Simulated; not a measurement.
## Stack of 2H-WTe2 under TaSi2P4, shifted by a third of the diagonal in a perpendicular field

Wanted: the out-of-plane response of the stack of 2H-WTe2 under TaSi2P4, shifted by a third of the diagonal. A positive field points along +c.

Calculated with an electronic-structure code; plane-wave DFT, PBE-D3(BJ), built-in PAW.

Report form: the programs' logs are mostly left out.

### Step 1. The starting structure

The cell holds 10 atoms: 2 Te, 1 W, 4 P, 2 Si and 1 Ta. Its edges and angles: a = 3.515 Å, b = 3.515 Å, c = 62.980 Å, α = 90.0°, β = 90.0°, γ = 120.0°. Regions: layer 1: 2H-WTe2, 3 atoms (2 Te and 1 W); layer 2: TaSi2P4, 7 atoms (4 P, 2 Si and 1 Ta). Vacuum lies along c.

### Step 2. Relaxation

The starting cell is a guess, so the in-plane lattice and the atoms are relaxed first, with the slab cut off from its images along the normal.

input.yaml

```yaml
crystal:
  lattice:
    - [3.515, 0.0, 0.0]
    - [-1.7575, 3.0440792943, 0.0]
    - [0.0, 0.0, 62.9795430044]
  atoms:
    - { symbol: Te, position: [0.3333333333, 0.6666666667, 0.3731370359] }
    - { symbol: W, position: [0.0, 0.0, 0.4047634312] }
    - { symbol: Te, position: [0.3333333333, 0.6666666667, 0.4363898265] }
    - { symbol: P, position: [0.3333333333, 0.6666666667, 0.4879938846] }
    - { symbol: Si, position: [0.6666666667, 0.3333333333, 0.4982263777] }
    - { symbol: P, position: [0.6666666667, 0.3333333333, 0.5317293201] }
    - { symbol: Ta, position: [0.3333333333, 0.6666666667, 0.5574284244], spin: 1.0 }
    - { symbol: P, position: [0.6666666667, 0.3333333333, 0.5831275286] }
    - { symbol: Si, position: [0.6666666667, 0.3333333333, 0.616630471] }
    - { symbol: P, position: [0.3333333333, 0.6666666667, 0.6268629641] }
  periodic: [true, true, false]
magnetization:
  spin_polarized: true
kpoints:
  mp_grid: { grid: [12, 12, 1] }
hamiltonian:
  xc: pbe
  dispersion: d3bj
scf:
  occupations: { method: fermi_dirac, width: 0.05 }
  convergence: { dr2_threshold: 1.0e-09 }
relax:
  f_tol: 0.004
  max_steps: 90
  cell: {}
output:
  write_potential: true
  write_density: true
  volumetric_format: npy
```

On the command line:

```bash
$ dft run input.yaml --threads 4 --pin off --max-ram 12288MiB --backend cpu --events-out ev --progress --plain --runs-dir out
```

The job ended after 6.5 min (4 threads of Intel Xeon Platinum 8488C (Sapphire Rapids), shared host; peak memory 2 GiB; 26 min of CPU time).

The steps of the relaxation:

| step | energy less that of the first step (eV) | largest force component (eV/Å) | volume (Å³) |
| --- | --- | --- | --- |
| 1 | 0.0000 | 3.8886 | 673.88 |
| 2 | -1.8738 | 1.5547 | 669.09 |
| 3 | -2.1289 | 0.3606 | 661.54 |
| 4 | -2.2307 | 0.1256 | 668.65 |
| 5 | -2.2539 | 0.1597 | 665.05 |
| 6 | -2.2576 | 0.0283 | 665.44 |
| 7 | -2.2576 | 0.0490 | 665.37 |
| 8 | -2.2577 | 0.0048 | 665.46 |
| 9 | -2.2577 | 0.0006 | 665.46 |
| 10* | -2.2573 | 0.0006 | 665.46 |

Relaxation steps marked * repeat the geometry before them on a plane-wave basis chosen anew for their cell, so energy and pressure can jump there. Relaxation step 7 was tried and not accepted.

The run keeps the 6 symmetry operations that it works with, so distortions that break them were not tested.

| cell as run | before | after | change |
| --- | --- | --- | --- |
| a (Å) | 3.515 | 3.493 | -0.6 % |
| b (Å) | 3.515 | 3.493 | -0.6 % |

The atoms that moved most (Å, along periodic axes as changes of fractional coordinates times the final cell, across vacuum about the mean position):

| atom | dx | dy | dz | length |
| --- | --- | --- | --- | --- |
| Te3 | 0.000 | 0.000 | -0.644 | 0.644 |
| P10 | 0.000 | 0.000 | 0.557 | 0.557 |
| W2 | 0.000 | 0.000 | -0.485 | 0.485 |
| P6 | 0.000 | 0.000 | 0.350 | 0.350 |
| Te1 | 0.000 | 0.000 | -0.324 | 0.324 |
| Si5 | 0.000 | 0.000 | 0.226 | 0.226 |
| Ta7 | 0.000 | 0.000 | 0.205 | 0.205 |
| Si9 | 0.000 | 0.000 | 0.192 | 0.192 |

Numbers from this step:

- energy at zero smearing: -38577.5624 eV

The lattice constant a goes from 3.515 to 3.493 Å.

### Step 3. Atoms held, field 0, start network

A sawtooth potential applies the field, turning back in the middle of the vacuum. With the dipole correction the typed value is the field outside the slab. The induced dipole is small, so the SCF threshold is tight.

The cell differs from the one that the last finished run ended in (c 62.980 → 34.861 Å).

input.yaml

```yaml
crystal:
  lattice:
    - [3.4929871603, 0.0, 0.0]
    - [-1.7464935801, 3.0250156159, 0.0]
    - [0.0, 0.0, 34.8607358727]
  atoms:
    - { symbol: Te, position: [0.3333333333, 0.6666666667, 0.2581701096] }
    - { symbol: W, position: [0.0, 0.0, 0.3106871164] }
    - { symbol: Te, position: [0.3333333333, 0.6666666667, 0.363253403] }
    - { symbol: P, position: [0.3333333333, 0.6666666667, 0.4709224502] }
    - { symbol: Si, position: [0.6666666667, 0.3333333333, 0.4999267704] }
    - { symbol: P, position: [0.6666666667, 0.3333333333, 0.5640158578] }
    - { symbol: Ta, position: [0.3333333333, 0.6666666667, 0.6062812119] }
    - { symbol: P, position: [0.6666666667, 0.3333333333, 0.648644729] }
    - { symbol: Si, position: [0.6666666667, 0.3333333333, 0.7128613702] }
    - { symbol: P, position: [0.3333333333, 0.6666666667, 0.7418298904] }
kpoints:
  mp_grid: { grid: [18, 18, 1] }
  band_path:
    path: [[0, 0, 0], [0.5, 0, 0], [0.33333333, 0.33333333, 0], [0, 0, 0]]
    npoints: 16
hamiltonian:
  xc: pbe
  dispersion: d3bj
scf:
  occupations: { method: fermi_dirac, width: 0.05 }
  convergence: { dr2_threshold: 1.0e-10 }
efield:
  axis: 3
  dipole_correction: true
  ramp_position: 0.97
  ramp_width: 0.06
  amplitude: 0
output:
  dos: { projected: true, e_range: [-6, 5] }
  bader: true
  write_potential: true
  write_density: true
  volumetric_format: npy
  elf: true
```

It took 55 s on 4 threads; peak memory 1.4 GiB.

Numbers from this step:

```
energy at zero smearing        : -38577.5637 eV
work function, upper face      : 5.408 eV
work function, lower face      : 4.647 eV
dipole along the normal        : -0.04439 e·Å
step between the vacuum levels : 0.7602 eV
```

Running mean over a fixed 2.8 Å (it still follows the layers) of the planar mean; the ramp of the sawtooth is left out. Electron's electrostatic potential energy less the Fermi level against z:

| z (Å) | electron's electrostatic potential energy less the Fermi level (eV) |
| --- | --- |
| 4 | 4.65 |
| 5 | 4.64 |
| 6 | 4.55 |
| 7 | 3.21 |
| 8 | 0.980 |
| 9 | -2.59 |
| 10 | -6.76 |
| 11 | -7.94 |
| 12 | -5.80 |
| 13 | -1.20 |
| 14 | 1.56 |
| 15 | 0.848 |
| 16 | -4.46 |
| 17 | -7.69 |
| 18 | -5.46 |
| 19 | -4.31 |
| 20 | -7.55 |
| 21 | -9.40 |
| 22 | -8.71 |
| 23 | -4.27 |
| 24 | -4.99 |
| 25 | -7.25 |
| 26 | -5.69 |
| 27 | 0.191 |
| 28 | 4.79 |
| 29 | 5.37 |
| 30 | 5.41 |
| 31 | 5.41 |

The density of states has structure finer than the step of the table below, so its rows give means over 0.25 eV, whole bins alone (the curve runs from -6 to 1.99 eV). Peaks (eV: height): -3.740: 10.6, -3.660: 14.0, -3.570: 10.3, -2.220: 13.8, -1.730: 10.2, -1.510: 20.2, -1.290: 12.5.

Table of density of states by energy, zero at the Fermi level; means over each step:

energy (eV), density of states (states/eV a cell) and a bar:
```
    -5.75        1.4 ####
    -5.50        2.2 #######
    -5.25        4.1 #############
    -5.00        6.7 ####################
    -4.75        6.2 ###################
    -4.50        4.7 ##############
    -4.25        6.2 ###################
    -4.00        4.9 ###############
    -3.75        7.9 ########################
    -3.50        5.1 ###############
    -3.25        6.1 ###################
    -3.00        6.8 #####################
    -2.75        6.3 ###################
    -2.50        7.4 #######################
    -2.25        8.7 ##########################
    -2.00        6.9 #####################
    -1.75        7.6 #######################
    -1.50        9.9 ##############################
    -1.25        9.7 #############################
    -1.00        6.6 ####################
    -0.75        5.0 ###############
    -0.50        5.1 ################
    -0.25        4.2 #############
     0.00        2.8 #########
     0.25        1.8 #####
     0.50        0.7 ##
     0.75        0.3 #
     1.00        0.0 
     1.25        0.8 ##
     1.50        4.4 #############
     1.75        4.9 ###############
```

Projected DOS per atom over height of the atomic layer and energy from the Fermi level. Layers: Te W Te P Si P Ta P Si P from below.

Values in states/eV, 22 rows by 10 columns, each cell a mean:
```
0.34 1.85 0.31 0.33 0.48 0.15 0.49 0.11 0.46 0.33
0.42 1.81 0.41 0.25 0.33 0.02 0.05 0.01 0.12 0.10
0.00 0.00 0.00 0.00 0.00 0.00 0.00 0.00 0.00 0.00
0.00 0.00 0.00 0.01 0.01 0.02 0.20 0.02 0.01 0.01
0.00 0.01 0.01 0.08 0.05 0.07 0.86 0.07 0.05 0.08
0.03 0.24 0.03 0.09 0.08 0.17 1.67 0.18 0.08 0.09
0.64 1.74 0.71 0.08 0.04 0.29 0.85 0.30 0.04 0.08
0.52 1.56 0.56 0.21 0.04 0.49 0.65 0.51 0.04 0.23
0.68 1.15 0.85 0.74 0.11 1.08 1.03 1.22 0.13 0.76
0.95 1.57 0.84 1.00 0.25 1.16 1.23 1.12 0.24 1.36
0.95 1.11 0.79 0.45 0.19 0.78 0.94 0.80 0.30 1.06
0.82 1.03 0.76 1.28 0.36 0.72 0.71 0.72 0.38 1.00
0.77 1.07 0.72 0.97 0.39 0.73 0.52 0.67 0.41 0.79
0.76 0.83 0.72 0.77 0.49 0.58 0.54 0.55 0.53 0.73
0.74 0.58 0.74 0.70 0.49 0.47 0.59 0.46 0.49 0.60
1.00 1.01 1.02 0.57 0.43 0.48 0.58 0.48 0.42 0.51
0.75 0.57 0.73 0.49 0.39 0.52 0.53 0.53 0.36 0.41
0.42 0.31 0.46 0.49 0.44 0.70 0.64 0.83 0.49 0.47
1.10 0.88 1.12 0.40 0.41 0.72 0.40 0.60 0.37 0.35
0.54 0.47 0.52 0.68 0.70 0.74 0.50 0.68 0.64 0.61
0.51 0.43 0.52 0.24 0.20 0.07 0.04 0.07 0.13 0.14
0.33 0.25 0.33 0.08 0.06 0.02 0.02 0.03 0.08 0.09
```
Columns: height of the atomic layer (Å) from 9 to 25.9 (not evenly spaced); rows upwards: energy from the Fermi level (eV) from -5.96 to 1.96.

Electronic bands along the path, in eV, zero at the Fermi level:

| point | band 40 | band 41 | band 42 | band 43 | band 44 | band 45 | band 46 | band 47 |
| --- | --- | --- | --- | --- | --- | --- | --- | --- |
| Γ | -0.78 | -0.53 | -0.42 | -0.42 | 0.37 | 2.87 | 2.87 | 3.00 |
| halfway | -1.16 | -1.14 | -1.02 | -0.89 | -0.13 | 1.55 | 1.88 | 2.04 |
| M | -1.54 | -0.96 | -0.70 | -0.37 | -0.35 | 1.28 | 1.46 | 1.91 |
| halfway | -1.91 | -1.52 | -1.03 | -0.28 | 0.18 | 1.75 | 2.04 | 2.37 |
| K | -2.07 | -1.49 | -0.75 | 0.01 | 0.82 | 1.27 | 1.87 | 1.91 |
| halfway | -1.29 | -1.17 | -0.95 | -0.55 | -0.10 | 1.33 | 2.07 | 2.22 |
| Γ | -0.78 | -0.53 | -0.42 | -0.42 | 0.37 | 2.87 | 2.87 | 3.00 |

ELF in the ca plane at fractional y = 0.667, with atoms of Te and P and Ta within 0.2 Å of it. It is the smooth field of the valence electrons, not physical close to the nuclei.

Ten even steps from '0' (0.01) to '9' (0.95), each cell a mean:
```
00012234432221234432100001245654345678632368
00000122321221123221000000124554445678743468
00134555543222355555310024567764334677521257
13577654555323554456730268888874112564234324
25787521245323542136751399735763101231476741
36887401034313420005751499400453000111651561
36887510134323430015751499502563100121564651
24788643455323553346741289877874101343366633
01356655554222465556620147778874223676321236
```
Columns run along c (16.0 Å, from fractional 0.19 to 0.65 of the cell), rows up along a (3.5 Å). Atoms in or near the plane, at fractional coordinates: Te at (0.26, 0.33), Te at (0.36, 0.33), P at (0.47, 0.33), Ta at (0.61, 0.33).

Electrostatic potential energy in the ca plane at fractional y = 0.667, with atoms of Te and P and Ta within 0.2 Å of it. With pseudopotentials it is smooth inside the atoms' cores, unlike the true potential.

Values in eV, 5 rows by 16 columns, each cell a mean:
```
  4  -1  -5   4   5   7   8   5  -2   3   2   2   4   1   3   1
 -3   0  -1  -2   0   7   7   1   0   4   4   1  -4   2   5   3
  2  -3   2  -3  -4   5   3 -34 -11   6   6 -14 -39  -4   7   5
 11  -4   2   2   1   4   1 -45 -17   7   7 -19 -47  -7   7   6
 -8   0   1  -7  -6   6   6  -9  -1   5   5  -3 -16   1   6   4
```
Columns run along c (16.0 Å, from fractional 0.26 to 0.71 of the cell; values clipped at the 3rd and 97th percentile), rows up along a (3.5 Å). Atoms in or near the plane, at fractional coordinates: Te at (0.26, 0.33), Te at (0.36, 0.33), P at (0.47, 0.33), Ta at (0.61, 0.33).

Valence density in the ca plane at fractional y = 0.667, with atoms of Te and P and Ta within 0.2 Å of it. It is the smooth field of the valence electrons, not physical close to the nuclei.

Ten steps, logarithmic in the rise over the least value, from '0' (0 e/Å³) to '9' (14 e/Å³), each cell a mean:
```
11100000001122211112222212222211112221100000
11100000001122211112222212222211112221100000
22110000011222211112222222222211112222110000
44321000123333211011223444322110112333321000
78632101233333210001124676521100012333332100
99842101233023210001125777621100012321232100
99742101233233210001125777521100012332332100
66431000123333210011123565421110012333321000
33211000012232211111222232222111112232211000
```
Columns run along c (16.0 Å, from fractional 0.36 to 0.81 of the cell), rows up along a (3.5 Å). Atoms in or near the plane, at fractional coordinates: Te at (0.36, 0.33), P at (0.47, 0.33), Ta at (0.61, 0.33), P at (0.74, 0.33).

The work function of the upper face is 5.41 eV.

### Step 4. Single point, field 0.1 V/Å

input.yaml: that of step 3 with these lines changed.

```diff
@@ -30,8 +30,6 @@
   dipole_correction: true
-  ramp_position: 0.97
-  ramp_width: 0.06
-  amplitude: 0
+  ramp_position: 0.9647
+  ramp_width: 0.0617
+  amplitude: 0.1
 output:
-  dos: { projected: true, e_range: [-6, 5] }
-  bader: true
   write_potential: true
@@ -39,2 +37 @@
   volumetric_format: npy
-  elf: true
```

Wall time 37 s (4 threads); peak memory 1.3 GiB; 2.4 min of CPU time.

The dipole is 0.0667 e·Å, 0.111 e·Å from its value without field.

### Step 5. Atoms held, field -0.1 V/Å

input.yaml: that of step 4 with these lines changed.

```diff
@@ -32,3 +32,3 @@
   ramp_width: 0.0617
-  amplitude: 0.1
+  amplitude: -0.1
 output:
```

The job ended after 36 s (4 threads; peak memory 1.3 GiB; 2.3 min of CPU time).

The dipole is -0.156 e·Å, -0.111 e·Å from its value without field.

### Step 6. Single point, field 0.5 V/Å

input.yaml: that of step 5 with these lines changed.

```diff
@@ -30,5 +30,5 @@
   dipole_correction: true
-  ramp_position: 0.9647
-  ramp_width: 0.0617
-  amplitude: -0.1
+  ramp_position: 0.9179
+  ramp_width: 0.1554
+  amplitude: 0.5
 output:
```

Run time: 37 s. Hardware: 4 threads; peak memory 1.3 GiB; 2.4 min of CPU time.

The dipole is 0.508 e·Å, 0.552 e·Å from its value without field.

### Step 7. Atoms held, field -0.3 V/Å

input.yaml: that of step 6 with these lines changed.

```diff
@@ -30,6 +30,8 @@
   dipole_correction: true
-  ramp_position: 0.9179
-  ramp_width: 0.1554
-  amplitude: 0.5
+  ramp_position: 0.9627
+  ramp_width: 0.0658
+  amplitude: -0.3
 output:
+  dos: { projected: true, e_range: [-6, 5] }
+  bader: true
   write_potential: true
@@ -37 +39,2 @@
   volumetric_format: npy
+  elf: true
```

Wall time 60 s (4 threads); peak memory 1.4 GiB; 3.9 min of CPU time.

The dipole is -0.378 e·Å, -0.334 e·Å from its value without field.

### Step 8. Response, atoms held

This step: plane-wave DFT, PBE-D3(BJ), built-in PAW; response to a field along the normal, atoms held.

The dipoles give the slope, and the difference of two potentials shows where the field is screened.

This step gave:

| Quantity | Value |
| --- | --- |
| equivalent conductor thickness p/(ε₀AE) | 19.03 Å |
| distance between the outer atoms | 16.86 Å |

The dipole of the cell by applied field:

| applied field (V/Å) | dipole of the cell (e·Å) |
| --- | --- |
| -0.300 | -0.378 |
| -0.100 | -0.156 |
| 0.000 | -0.0444 |
| 0.100 | 0.0667 |
| 0.500 | 0.508 |

Local field over the applied field, running mean. From the potentials at -0.1 and 0.1 V/Å; running mean over 2.5 Å. Local field over applied field against z:

z (Å), local field over applied field and a bar from the least value:
```
        5      0.990 ##############################
        6      0.934 ############################
        7      0.713 #####################
        8      0.371 ###########
        9      0.105 ###
       10      0.037 #
       11      0.019 #
       12      0.000 
       13      0.017 #
       14      0.042 #
       15      0.043 #
       16      0.021 #
       17      0.004 
       18      0.001 
       19      0.001 
       20      0.000 
       21      0.010 
       22      0.026 #
       23      0.057 ##
       24      0.078 ##
       25      0.067 ##
       26      0.158 #####
       27      0.487 ###############
       28      0.822 #########################
       29      0.971 #############################
       30      0.997 ##############################
```

The induced electron density oscillates, so the rows of the table below give means over windows of 1 Å about each position, cut where the curve ends. Its maxima inside the range that stand out by 2 % of the span (Å: e/Å³ per V/Å): 7.7: 0.00340, 10.9: 0.00145, 13.1: -1.6e-5, 15.5: 4.0e-4, 17.0: 1.4e-4, 18.6: 1.4e-4, 20.0: 1.6e-4, 21.6: 8.5e-4, 23.2: -1.6e-4, 24.7: 0.00150, 26.0: -4.9e-4. Its minima: 10.2: -8.8e-4, 11.5: -2.7e-4, 13.8: -3.5e-4, 16.4: -6.6e-5, 17.7: -1.7e-4, 19.3: -1.0e-4, 21.1: -9.1e-4, 22.7: -7.5e-4, 23.8: -6.3e-4, 25.6: -8.4e-4, 26.9: -0.00368.

Electrons, planar mean, per unit field. Table of induced electron density by z; means over each step:

| z (Å) | induced electron density (e/Å³ per V/Å) |
| --- | --- |
| 5 | 5.5e-5 |
| 6 | 3.8e-4 |
| 7 | 0.00186 |
| 8 | 0.00253 |
| 9 | 6.3e-4 |
| 10 | -4.2e-4 |
| 11 | 6.1e-4 |
| 12 | -1.8e-4 |
| 13 | -6.1e-5 |
| 14 | -2.7e-4 |
| 15 | 2.0e-4 |
| 16 | 1.4e-4 |
| 17 | 4.6e-5 |
| 18 | -3.1e-5 |
| 19 | 1.2e-5 |
| 20 | 6.7e-5 |
| 21 | -3.6e-4 |
| 22 | 2.5e-4 |
| 23 | -4.2e-4 |
| 24 | -1.5e-4 |
| 25 | 5.5e-4 |
| 26 | -0.00100 |
| 27 | -0.00315 |
| 28 | -0.00112 |
| 29 | -1.6e-4 |
| 30 | -1.7e-5 |

By hand: between -0.1 and 0.1 V/Å the dipole changes by 0.2222 e·Å, a slope of 1.111 e·Å²/V. A perfect conductor of thickness t has p = ε₀AEt, so t = 180.95 × 1.111 / 10.566 = 19.03 Å (e/ε₀ = 180.95 V·Å, A in Å²).

The induced dipole is that of a conductor 19.03 Å thick.

### Step 9. The same run with other settings

This step: plane-wave DFT, PBE-D3(BJ), built-in PAW.

A run with a changed input: it repeats the earlier run at 0.1 V/Å with kpoints.mp_grid.grid from [18, 18, 1] to [9, 9, 1].

input.yaml: that of step 7 with these lines changed.

```diff
@@ -17,3 +17,3 @@
 kpoints:
-  mp_grid: { grid: [18, 18, 1] }
+  mp_grid: { grid: [9, 9, 1] }
   band_path:
@@ -30,8 +30,6 @@
   dipole_correction: true
-  ramp_position: 0.9627
-  ramp_width: 0.0658
-  amplitude: -0.3
+  ramp_position: 0.9647
+  ramp_width: 0.0617
+  amplitude: 0.1
 output:
-  dos: { projected: true, e_range: [-6, 5] }
-  bader: true
   write_potential: true
@@ -39,2 +37 @@
   volumetric_format: npy
-  elf: true
```

Wall time 17 s (4 threads); peak memory 1.1 GiB.

| quantity | this run | earlier run | difference |
| --- | --- | --- | --- |
| dipole along the normal (e·Å) | 0.06436 | 0.06666 | -0.0023 |

It moves by -0.0023 e·Å.

The change shows in the results, which are not taken further.

### Step 10. Varying the input

Another changed input: it repeats the earlier run at 0.1 V/Å with accuracy to low.

input.yaml: that of step 9 with these lines changed.

```diff
@@ -17,3 +17,3 @@
 kpoints:
-  mp_grid: { grid: [9, 9, 1] }
+  mp_grid: { grid: [18, 18, 1] }
   band_path:
@@ -37 +37,2 @@
   volumetric_format: npy
+accuracy: low
```

The job ended after 38 s (4 threads; peak memory 1.3 GiB).

| quantity | this run | earlier run | difference |
| --- | --- | --- | --- |
| dipole along the normal (e·Å) | 0.06666 | 0.06666 | 0 |

The dipole moves by under 0.5 % or 5e-5 e·Å.

The change did no harm here.

### Step 11. Summary of results

```
gap without field                          : none
work function, upper face                  : 5.41 eV
step between the vacuum levels             : 0.760 eV
equivalent conductor thickness, atoms held : 19.0 Å
```

What this shows: The induced dipole equals that of a perfect conductor 19.03 Å thick, while the outer atoms lie 16.86 Å apart. The two faces differ: the vacuum level above lies 0.76 eV higher than the one below. There is no gap over 0.03 eV, with or without the field. The first relaxation ran with spin and lost its moment, and the later runs have none; other magnetic states were not tried. Spin-orbit coupling is left out, which matters for the bands of elements this heavy. The outer anions sit over the metal atoms, one of several polytypes of such layers and not the lowest for every compound.

[Logs are printed without paths, hosts, clocks, repeated set-up lines and the standing remarks that a program may print on its own settings, such as how far it seeks lower states.]

[Hosts, paths, dates, database ids (printed as entryN), source tags and the programs' standing remarks are cut or masked in the printed files.]

[Maps of the electrostatic potential energy from the program leave out the sawtooth potential of an applied field or a dipole correction, so their vacuum need not be flat; planar profiles and work functions include it.]

[The density of states shown here was stored with 400 of the rows of the run's finer table, so its peaks can read low, often by over a quarter, or be missed, and its means over a window can be off by a tenth or more.]
